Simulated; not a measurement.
# What other settings do to the phonons of InGe2 (built on the sites of a database entry of ScSi2), part 2 of 2

Aim: a phonon run on InGe2 (built on the sites of a database entry of ScSi2) at the usual settings, then tests of other inputs against it.

DFT PBE, scalar-relativistic, plane waves, norm-conserving pseudopotentials.

So far. Step 3 (Phonons on a q mesh): Symmetry leaves 2 wavevectors to solve. The lowest mode among them, the acoustic zeros apart, lies at q = (0, 0, -0.5) and is imaginary, 62.1i cm⁻¹, so the energy falls along it. Step 4 (Test: SCF threshold 1e-05 eV): With SCF threshold 1e-05 eV the modes on the same q mesh, paired by rank, move by less than 0.1 cm⁻¹.

The structure was built from a prototype and need not be the compound's stable phase.

### Step 5. Test: listed wavevectors

The change under test: listed wavevectors. Wavevectors can be solved one by one, with no interpolation.

input.yaml reads:

```yaml
crystal:
  lattice:
    - [4.4813099044, 3.7191e-06, 0.0]
    - [-2.240658173, 3.8809263599, 0.0]
    - [0.0, 0.0, 4.1789659809]
  atoms:
    - { symbol: In, position: [0.0, 0.0, 0.0] }
    - { symbol: Ge, position: [0.3333333333, 0.6666666667, 0.5] }
    - { symbol: Ge, position: [0.6666666667, 0.3333333333, 0.5] }
kpoints:
  mp_grid: { grid: [12, 12, 12] }
hamiltonian:
  xc: pbe
  pseudopotentials: { kind: nc }
scf:
  occupations: { method: methfessel_paxton, width: 0.2 }
output:
  eigenvalues: true
phonons:
  method: dfpt
  qpoints: [[0.5, 0, 0], [0.5, 0.5, 0], [0.25, 0, 0]]
```

Started as:

```
> dft run input.yaml --threads 8 --pin off --max-ram 14336MiB --backend cpu --events-out ev --progress --plain --runs-dir out
```

Numbers of over 12 decimals in the logs are rounded to 6 here.

What it wrote:

```text
Engine: dft, aarch64-unknown-linux-gnu
Pseudopotentials: kind: nc
Pseudopotential: In, nc, valence charge 13, recommended cutoff 952.398519 eV (normal), In.nc.paw
Pseudopotential: Ge, nc, valence charge 14, recommended cutoff 1061.244064 eV (normal), Ge.nc.paw
Functional definition: PBE
  parameter kappa = 0.804
  parameter beta = 0.066725
  exchange = pbe_x(kappa = kappa, mu = beta*pi^2/3)
  correlation = pbe_c(beta = beta)
Crystal: 3 atoms, lattice volume = 72.679 Å³
Basis set: ecut = 1061.244064 eV, 5705 PW (Γ), exchange–correlation on 96×96×90 points (8 copies of the dense FFT grid, shifted against one another)
Bands: 25, of which v1, the nominal top of the filled ones, is band 21 counted from 1 (20 counted from 0)
Symmetry: 24 space group operations
k-points: 133 of 1728
Non-local potential: In, projectors of the file, l = 0: 2, l = 1: 2, l = 2: 2, l = 3: 1
Non-local potential: Ge, projectors of the file, l = 0: 2, l = 1: 2, l = 2: 2
Initial density: superposition of atomic densities (chi_scale 0.1, normalization cell, long waves kept (reshape's long-wave potential 0.00 eV rms))
Initial wavefunctions: pseudopotential atomic-orbital guess
Functional: x = pbe(κ = 0.804, μ = 0.219515), c = pbe(β = 0.066725)
SCF iter   1: F=—  HF=-6668.067541 eV  |F-HF|=—  |Δ(HF+E_count)|=         —  Δρ=1.90e-2  dr2=2.16e-1  ethr=3.10e-3  ⟨swp⟩=5.7  Hψ=13586  notcnv=0
preconditioner: auto → Kerker (q_TF=auto, 2.480 Å⁻¹)  [metal: Δε(μ)=0.018 eV  Ē_g=19.428 eV  σ=0.200 eV  W_gap=0.08  n_scr=20 (ndim 8)  ℏωp=27.9 eV  f_vac=0.000  D(μ)=1.29/eV (n_scr^D=8)]
SCF iter   2: F=—  HF=-6668.016706 eV  |F-HF|=—  |Δ(HF+E_count)|=   5.08e-2  S|Δr|=    0.00e0  Δρ=1.12e-2  dr2=8.25e-2  ethr=5.27e-4  ⟨swp⟩=1.0  Hψ=4389  notcnv=0
SCF iter   3: F=—  HF=-6667.993963 eV  |F-HF|=—  |Δ(HF+E_count)|=   2.27e-2  S|Δr|=    0.00e0  Δρ=2.66e-3  dr2=3.14e-3  ethr=2.01e-4  ⟨swp⟩=2.6  Hψ=5737  notcnv=0
SCF iter   4: F=—  HF=-6667.993508 eV  |F-HF|=—  |Δ(HF+E_count)|=   4.55e-4  S|Δr|=    0.00e0  Δρ=1.17e-3  dr2=4.43e-4  ethr=7.66e-6  ⟨swp⟩=2.0  Hψ=6056  notcnv=0
SCF iter   5: F=—  HF=-6667.993360 eV  |F-HF|=—  |Δ(HF+E_count)|=   1.48e-4  S|Δr|=    0.00e0  Δρ=2.17e-4  dr2=2.78e-5  ethr=1.08e-6  ⟨swp⟩=2.1  Hψ=6042  notcnv=0
SCF iter   6: F=—  HF=-6667.993358 eV  |F-HF|=—  |Δ(HF+E_count)|=   2.36e-6  S|Δr|=    0.00e0  Δρ=3.98e-5  dr2=2.00e-6  ethr=6.77e-8  ⟨swp⟩=3.3  Hψ=6682  notcnv=0
SCF iter   7: F=—  HF=-6667.993522 eV  |F-HF|=—  |Δ(HF+E_count)|=   1.64e-4  S|Δr|=    0.00e0  Δρ=1.47e-5  dr2=1.98e-7  ethr=4.88e-9  ⟨swp⟩=3.4  Hψ=6955  notcnv=0
SCF iter   8: F=—  HF=-6667.993522 eV  |F-HF|=—  |Δ(HF+E_count)|=   1.82e-8  S|Δr|=    0.00e0  Δρ=4.17e-6  dr2=1.95e-8  ethr=4.82e-10  ⟨swp⟩=2.2  Hψ=5452  notcnv=0
SCF iter   9: F=—  HF=-6667.993522 eV  |F-HF|=—  |Δ(HF+E_count)|=  4.98e-10  S|Δr|=    0.00e0  Δρ=1.18e-6  dr2=9.06e-10  ethr=4.76e-11  ⟨swp⟩=2.6  Hψ=5460  notcnv=0
SCF iter  10: F=—  HF=-6667.993522 eV  |F-HF|=—  |Δ(HF+E_count)|=  1.45e-10  S|Δr|=    0.00e0  Δρ=2.25e-7  dr2=4.32e-11  ethr=2.21e-12  ⟨swp⟩=3.0  Hψ=7299  notcnv=0
SCF iter  11: F=-6667.993522 eV  HF=-6667.993522 eV  |F-HF|=5.46e-12  |Δ(HF+E_count)|=  2.73e-11  S|Δr|=    0.00e0  Δρ=8.50e-8  dr2=3.80e-12  ethr=1.00e-12  ⟨swp⟩=11.6  Hψ=23009  notcnv=0
SCF 1 converged in 11 iterations: F = -6667.993522 eV  dr2 = 3.80e-12
NSCF: frozen V_eff on 133 k-points
WARN: eigensolver did not converge in 24 slots of this pass, the one above among them; of largest residual over every band (k=21): 1 band(s) unlocked (lowest unlocked band 24, counted from 0; max residual 1.03e-3 eV among the unlocked bands, 1.03e-3 eV over every band); of lowest unlocked band (k=15): band 24
NSCF: frozen V_eff on 518 k-points
DFPT response loops at q = (0, 0, 0) (fractional): preconditioner auto → Kerker (q_TF=auto, 2.480 Å⁻¹) (partly filled bands, converged f_vac=0.000); β = 1.00, the filter's whole step (`scf.mixing.beta` (0.50) is not read by the response loops under this deck's `scf.mixing.preconditioner`; to damp them name `kerker` or `kerker_dos`, under which they read `scf.mixing.beta`, and type it under 1.00, their step now; both keys bind the ground state too); Broyden in place of MSR1
NSCF: frozen V_eff on 1036 k-points
DFPT response loops at q = (0.5, 0, 0) (fractional): mixed as the last ones told, above
NSCF: frozen V_eff on 1036 k-points
DFPT response loops at q = (0.5, 0.5, 0) (fractional): mixed as the last ones told, above
NSCF: frozen V_eff on 2016 k-points
DFPT response loops at q = (0.25, 0, 0) (fractional): mixed as the last ones told, above
phonons.qpoints, q = [0.25, 0, 0]: its response loops start from zero, take more passes and end by a threshold: the memory limit or budget leaves too little room for the subspace of the ground state's own states beside the solves, or none could be made (phonons.method)
```

The job ended after 7.1 min (8 threads of Arm Neoverse V2, shared host; peak memory 9.9 GiB).

The run was cut off at the time limit after its SCF cycle had converged; no result of it is taken.

### Step 6. Summary of results

| Item | Value |
| --- | --- |
| highest optical mode at the zone centre (no LO-TO term), base | 204 cm⁻¹ |
| lowest optical zone-centre mode, base | -49.6 cm⁻¹ |
| highest optical mode at the zone centre (no LO-TO term), SCF threshold 1e-05 eV | 204 cm⁻¹ |
| lowest optical zone-centre mode, SCF threshold 1e-05 eV | -49.6 cm⁻¹ |

What this shows: With SCF threshold 1e-05 eV the modes on the same q mesh, paired by rank, move by less than 0.1 cm⁻¹. With listed wavevectors the run was stopped at its time limit after 425 s, which says nothing on the setting. The base run itself has imaginary modes: it ran to its end, but the structure is not a minimum. The q mesh is too sparse to interpolate, so only the solved wavevectors are given. With no gap, or one that is small against the smearing, the frequencies hang on the k mesh and the smearing, most of all near Kohn anomalies. The phonon runs are without spin polarisation, although the cell has an odd electron count. A phonon run warned that its eigensolver left some bands unconverged in a pass. The starting cell was built on a prototype and not taken from a measurement, so the phase need not exist. These are harmonic frequencies at zero temperature: anharmonic shifts, linewidths and thermal expansion are left out.

[Logs are printed without paths, hosts, clocks, repeated set-up lines and the standing remarks that a program may print on its own settings, such as how far it seeks lower states.]

[Hosts, paths, dates, database ids (printed as entryN), source tags and the programs' standing remarks are cut or masked in the printed files.]
